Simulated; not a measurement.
# The potential step between two gates: F-CC-F chair bilayer, AA

Two oppositely charged gates put a neutral stack in a displacement field D. The voltage between them is D/ε₀ times an electrical distance, shorter than the real one because the stack screens.

How it was computed: unnamed code, plane waves with PAW datasets (the program's set soft_2), PBE-D3(BJ); isolated slab, charged sheets 5 Å from the outer atoms behind model barriers, atoms held. Voltages count from the uncharged case.

| run | D/ε₀ (V/nm) | step in an electron's potential, upper less lower gate (eV) |
| --- | --- | --- |
| run 1 | −1.810 | −2.223 |
| run 2 | 0.000 | 0.000 |
| run 3 | 0.905 | 1.111 |
| run 4 | 1.810 | 2.223 |
| run 5 | 2.714 | 3.334 |
| run 6 | 3.619 | ? |

Q: Estimate the withheld value from the rows shown.

A least-squares line through the 5 rows shown has slope 1.2283 and intercept 0.0000; no row lies more than 0.001 eV off it. The size of the slope, 1.228 nm, is the electrical distance; the sheets are 1.917 nm apart, and screening reaches beyond the outer atoms. At 3.619 it gives 1.2283 × 3.619 + 0.0000 = 4.445 eV, beyond the rows fitted. Rounding and scatter of the rows alone allow about ±0.001 eV there.

The run itself gives 4.445 eV: a miss of 0.000 eV, or 0.0 % of the value. Screening stays linear to within 1 % over this range.

**Limits.** The gates are model sheets, not atoms.

Measured cost of this study's runs, whether or not they are used above (PBE-D3(BJ), CF, 8 atoms, cutoff 420 eV), all on 4 threads of Intel Xeon Platinum 8488C (Sapphire Rapids), shared host:

| run | k-mesh | runs | wall time |
| --- | --- | --- | --- |
| cell relaxation | 18×18×1 | 1 | 44 s |
| SCF, bands and DOS | 36×36×1 | 3 | 30 to 33 s each |
| SCF and bands | 36×36×1 | 3 | 31 to 33 s each |
